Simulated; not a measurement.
# Lattice dynamics of GaN (model cell, started as NiAs type), part 3 of 3

Wanted: phonon frequencies of GaN (model cell, started as NiAs type) and what follows from them.

DFT PBEsol, scalar-relativistic, plane waves, PAW; PAW set soft_1.

So far. Step 6 (Relaxing to small forces for the phonons, k-mesh …): The forces vanish by symmetry and the pressure is 0.007 GPa, within the tolerances set. The cell now holds 9.62 Å³/atom. Step 7 (Linear response at the zone centre): Before it was imposed, the acoustic sum rule was missed by 2.9e-5 eV/Å² and the charge sum rule by 0.0051 e. Small misses are needed for a sound result but don't prove that mesh and cutoff are converged. The relaxed cell has a = 2.969, c = 5.041 Å (conventional setting).

The structure was built from a prototype and need not be the compound's stable phase.

## Step 8: Phonons on a q mesh (continued)

The partial phonon density of states has structure finer than the step of the table below, so its rows give means over 20 cm⁻¹, whole bins alone (the curve runs from -29.7 to 658 cm⁻¹). Peaks (cm⁻¹: height): Ga 69.7: 0.0172, 104.3: 0.0292, 134.6: 0.0365, 177.9: 0.0280, 203.8: 0.0268, 273.0: 0.0225, 316.3: 0.0150; N 441.7: 0.0195, 597.4: 0.0449.

Phonopy on the run's constants, 21x21x11 mesh, Gaussian sigma 4.9 cm-1. Interpolated from a 3×3×2 q mesh, rough between the solved points. Partial phonon density of states against wavenumber; means over each step; values in 1/cm⁻¹/cell:

| wavenumber (cm⁻¹) | Ga | N |
| --- | --- | --- |
| 0 | 7.4e-4 | 8.0e-5 |
| 20 | 0.00224 | 1.6e-4 |
| 40 | 0.00578 | 4.1e-4 |
| 60 | 0.0136 | 7.6e-4 |
| 80 | 0.0132 | 4.9e-4 |
| 100 | 0.0216 | 8.9e-4 |
| 120 | 0.0276 | 7.2e-4 |
| 140 | 0.0337 | 6.8e-4 |
| 160 | 0.0226 | 6.7e-4 |
| 180 | 0.0240 | 0.00151 |
| 200 | 0.0218 | 0.00300 |
| 220 | 0.0165 | 0.00360 |
| 240 | 0.0148 | 0.00647 |
| 260 | 0.0194 | 0.00870 |
| 280 | 0.0180 | 0.0108 |
| 300 | 0.0119 | 0.00874 |
| 320 | 0.0136 | 0.0119 |
| 340 | 0.00418 | 0.0106 |
| 360 | 0.00389 | 0.0133 |
| 380 | 0.00332 | 0.0152 |
| 400 | 0.00172 | 0.0169 |
| 420 | 7.1e-4 | 0.0173 |
| 440 | 4.6e-4 | 0.0188 |
| 460 | 3.1e-4 | 0.0170 |
| 480 | 1.9e-4 | 0.0146 |
| 500 | 1.0e-4 | 0.0107 |
| 520 | 4.1e-5 | 0.00617 |
| 540 | 1.6e-5 | 0.00377 |
| 560 | 6.0e-5 | 0.00758 |
| 580 | 5.1e-4 | 0.0274 |
| 600 | 0.00163 | 0.0421 |
| 620 | 0.00124 | 0.0186 |
| 640 | 4.8e-5 | 3.3e-4 |

Symmetry leaves 6 wavevectors to solve. The lowest mode among them, the acoustic zeros apart, lies at Γ and is imaginary, 19.7i cm⁻¹, so the energy falls along it.

## Step 9: Another isotope, element Ga, natural mass 69.723 amu

An isotope changes the mass and not the force constants, so no new electronic calculation is needed; the shifts show which modes move this element.

The same force constants with the mass of Ga changed from 69.723 to 70.925 u (phonopy, no LO-TO term). Both lists are sorted by frequency; levels can cross, so a row need not hold one and the same mode. Modes under 3 cm⁻¹ are left out. Isotope shifts, by row, the first 40 of 45 rows:

| q | rank | natural mass (cm⁻¹) | changed mass (cm⁻¹) |
| --- | --- | --- | --- |
| 0 0 0 | 1 | -19.72 | -19.55 |
| 0 0 0 | 2 | -19.72 | -19.55 |
| 0 0 0 | 6 | 203.1 | 202.8 |
| 0 0 0 | 7 | 308.9 | 308.5 |
| 0 0 0 | 8 | 308.9 | 308.5 |
| 0 0 0 | 9 | 404.6 | 404.6 |
| 0 0 0 | 10 | 404.6 | 404.6 |
| 0 0 0 | 11 | 418.1 | 414.5 |
| 0 0 0 | 12 | 597.6 | 597.6 |
| 0 0 -0.5 | 1 | 10.73 | 10.65 |
| 0 0 -0.5 | 2 | 10.73 | 10.65 |
| 0 0 -0.5 | 3 | 10.73 | 10.65 |
| 0 0 -0.5 | 4 | 10.73 | 10.65 |
| 0 0 -0.5 | 5 | 284.6 | 282.5 |
| 0 0 -0.5 | 6 | 284.6 | 282.5 |
| 0 0 -0.5 | 7 | 359 | 358.8 |
| 0 0 -0.5 | 8 | 359 | 358.8 |
| 0 0 -0.5 | 9 | 359 | 358.8 |
| 0 0 -0.5 | 10 | 359 | 358.8 |
| 0 0 -0.5 | 11 | 608.4 | 607.7 |
| 0 0 -0.5 | 12 | 608.4 | 607.7 |
| 0 0.3333 0 | 1 | 48.7 | 48.31 |
| 0 0.3333 0 | 2 | 103.2 | 102.3 |
| 0 0.3333 0 | 3 | 123.2 | 122.2 |
| 0 0.3333 0 | 4 | 174.5 | 173.1 |
| 0 0.3333 0 | 5 | 214 | 213.9 |
| 0 0.3333 0 | 6 | 266.2 | 264.1 |
| 0 0.3333 0 | 7 | 333.1 | 333 |
| 0 0.3333 0 | 8 | 336 | 333.2 |
| 0 0.3333 0 | 9 | 463.2 | 463.2 |
| 0 0.3333 0 | 10 | 518.3 | 518.3 |
| 0 0.3333 0 | 11 | 554.5 | 554.4 |
| 0 0.3333 0 | 12 | 619.6 | 619.2 |
| 0 0.3333 -0.5 | 1 | 115.3 | 114.3 |
| 0 0.3333 -0.5 | 2 | 115.3 | 114.3 |
| 0 0.3333 -0.5 | 3 | 210.7 | 208.9 |
| 0 0.3333 -0.5 | 4 | 210.7 | 208.9 |
| 0 0.3333 -0.5 | 5 | 250.4 | 248.4 |
| 0 0.3333 -0.5 | 6 | 250.4 | 248.4 |
| 0 0.3333 -0.5 | 7 | 372.2 | 371.9 |

A mode of this element alone would shift by -0.85 %. The highest zone-centre frequency without the field goes from 597.6 to 597.6 cm⁻¹ (+0.0 %).

## Step 10: Another isotope, element N, natural mass 14.007 amu

The same for N, from 14.01 to 15.00 u.

The same force constants with the mass of N changed from 14.007 to 15.000 u (phonopy, no LO-TO term). Both lists are sorted by frequency; levels can cross, so a row need not hold one and the same mode. Modes under 3 cm⁻¹ are left out. Isotope shifts, by row, the first 40 of 45 rows:

| q | rank | natural mass (cm⁻¹) | changed mass (cm⁻¹) |
| --- | --- | --- | --- |
| 0 0 0 | 1 | -19.72 | -19.72 |
| 0 0 0 | 2 | -19.72 | -19.72 |
| 0 0 0 | 6 | 203.1 | 197.4 |
| 0 0 0 | 7 | 308.9 | 300.3 |
| 0 0 0 | 8 | 308.9 | 300.3 |
| 0 0 0 | 9 | 404.6 | 390.9 |
| 0 0 0 | 10 | 404.6 | 390.9 |
| 0 0 0 | 11 | 418.1 | 418.1 |
| 0 0 0 | 12 | 597.6 | 577.5 |
| 0 0 -0.5 | 1 | 10.73 | 10.71 |
| 0 0 -0.5 | 2 | 10.73 | 10.71 |
| 0 0 -0.5 | 3 | 10.73 | 10.71 |
| 0 0 -0.5 | 4 | 10.73 | 10.71 |
| 0 0 -0.5 | 5 | 284.6 | 283.2 |
| 0 0 -0.5 | 6 | 284.6 | 283.2 |
| 0 0 -0.5 | 7 | 359 | 347.7 |
| 0 0 -0.5 | 8 | 359 | 347.7 |
| 0 0 -0.5 | 9 | 359 | 347.7 |
| 0 0 -0.5 | 10 | 359 | 347.7 |
| 0 0 -0.5 | 11 | 608.4 | 590.7 |
| 0 0 -0.5 | 12 | 608.4 | 590.7 |
| 0 0.3333 0 | 1 | 48.7 | 48.62 |
| 0 0.3333 0 | 2 | 103.2 | 103.2 |
| 0 0.3333 0 | 3 | 123.2 | 123 |
| 0 0.3333 0 | 4 | 174.5 | 174.3 |
| 0 0.3333 0 | 5 | 214 | 207.4 |
| 0 0.3333 0 | 6 | 266.2 | 265.5 |
| 0 0.3333 0 | 7 | 333.1 | 322.2 |
| 0 0.3333 0 | 8 | 336 | 335.5 |
| 0 0.3333 0 | 9 | 463.2 | 447.8 |
| 0 0.3333 0 | 10 | 518.3 | 500.8 |
| 0 0.3333 0 | 11 | 554.5 | 536.4 |
| 0 0.3333 0 | 12 | 619.6 | 600.4 |
| 0 0.3333 -0.5 | 1 | 115.3 | 115.2 |
| 0 0.3333 -0.5 | 2 | 115.3 | 115.2 |
| 0 0.3333 -0.5 | 3 | 210.7 | 210.7 |
| 0 0.3333 -0.5 | 4 | 210.7 | 210.7 |
| 0 0.3333 -0.5 | 5 | 250.4 | 249.4 |
| 0 0.3333 -0.5 | 6 | 250.4 | 249.4 |
| 0 0.3333 -0.5 | 7 | 372.2 | 360.9 |

A mode of this element alone would shift by -3.37 %. The highest zone-centre frequency without the field goes from 597.6 to 577.5 cm⁻¹ (-3.4 %).

## Step 11: Outcome

* space group after relaxation (within 0.01 Å): P6_3/mmc
* volume per atom: 9.62 Å³
* gap on the k-mesh: 1.21 eV
* highest optical mode at the zone centre (no LO-TO term): 598 cm⁻¹
* top of the zone-centre spectrum with the field: 630 cm⁻¹
* lowest optical zone-centre mode: -19.7 cm⁻¹
* mean high-frequency dielectric constant: 8.91
* largest Born charge (third of the trace): 3.54 e
* lowest mode on the q mesh (acoustic modes at Γ apart): -19.7 cm⁻¹
* highest frequency on the path or at a solved wavevector: 630 cm⁻¹
* imaginary modes on the 3×3×2 q mesh: yes

What this shows: Modes are clearly imaginary (beyond 10i cm⁻¹) at 1 of the 6 irreducible wavevectors, most at Γ (19.7i cm⁻¹), so this structure is not a minimum of the energy. Without the field, the optical modes at Γ span -20 to 598 cm⁻¹ (negative means imaginary). The highest mode in this list at Γ, 597.6 cm⁻¹, is mostly motion of N (100 % of the kinetic energy). With the macroscopic field of the longitudinal modes the top of the zone-centre spectrum lies at 630 cm⁻¹, against 598 cm⁻¹ without it. Among the real modes, the strongest infrared line is at 309 cm⁻¹. Averaged over orientations, the strongest Raman line at 532 nm and 300 K is at 405 cm⁻¹. The tensors are the static, non-resonant ones, while 532 nm light (2.33 eV) lies above the computed gap. With the field response the log warns that the k mesh is coarse for the force constants too, so the frequencies may not be converged. The q mesh stands for a supercell only 8.9 Å across, so branches between the solved wavevectors are rough. The program warns that the interpolation holds no quadrupole term, so branches close to Γ can be off in this crystal. The PAW files were made for PBE and serve the other functionals too. The starting cell was built on a prototype and not taken from a measurement, so the phase need not exist. These are harmonic frequencies at zero temperature: anharmonic shifts, linewidths and thermal expansion are left out.

The run (DFPT phonons, PBEsol, GaN, 4 atoms, k-mesh 12×12×8, cutoff 420 eV, q-mesh 3×3×2) took 3 min on 4 threads of AMD EPYC 7R13 (Zen 3), shared host.

[Hosts, paths, dates, database ids (printed as entryN), source tags and the programs' standing remarks are cut or masked in the printed files.]
